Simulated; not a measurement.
# Calculated records

```
! title: 5-layer 1T-PtS2 (AA) in a perpendicular field
! method: plane-wave DFT, PBE-D3(BJ), built-in PAW (and 1 further level or step)
! program: unnamed code
! settings of one run: cutoff 420 eV, 18×18×1 k-mesh, Fermi-Dirac occupations, smearing width 0.02585 eV, 5 layers, stack 5-layer 1T-PtS2 (AA), PAW set soft 2
! cost: 6 runs, 15 min in all on 4 threads of Arm Neoverse V1, shared host (the runs of this entry)
! notes: The program’s warnings: xc potential rough in thin density. Semilocal functionals give gaps that are too small, and excitons are not included. Spin-orbit coupling is left out, which matters for the bands of elements this heavy.
! gap without field: 0.296 eV
! ionisation energy, upper face: 5.21 eV
! electron affinity, upper face: 4.92 eV
! equivalent conductor thickness, atoms held: 22.2 Å
CELL_PARAMETERS angstrom
3.57415 0.00000 0.00000
-1.78707 3.09530 0.00000
0.00000 0.00000 39.23362
ATOMIC_POSITIONS crystal
S 0.66667 0.33333 0.22940
Pt 0.00000 0.00000 0.26085
S 0.33333 0.66667 0.29148
S 0.66667 0.33333 0.34976
Pt 0.00000 0.00000 0.38064
S 0.33333 0.66667 0.41151
S 0.66667 0.33333 0.46912
Pt 0.00000 0.00000 0.50000
S 0.33333 0.66667 0.53088
S 0.66667 0.33333 0.58849
Pt 0.00000 0.00000 0.61936
S 0.33333 0.66667 0.65024
S 0.66667 0.33333 0.70852
Pt 0.00000 0.00000 0.73915
S 0.33333 0.66667 0.77060
```

[Logs are printed without paths, hosts, clocks, repeated set-up lines and the standing remarks that a program may print on its own settings, such as how far it seeks lower states.]

[Hosts, paths, dates, database ids (printed as entryN), source tags and the programs' standing remarks are cut or masked in the printed files.]

[Maps of the electrostatic potential energy from the program leave out the sawtooth potential of an applied field or a dipole correction, so their vacuum need not be flat; planar profiles and work functions include it.]
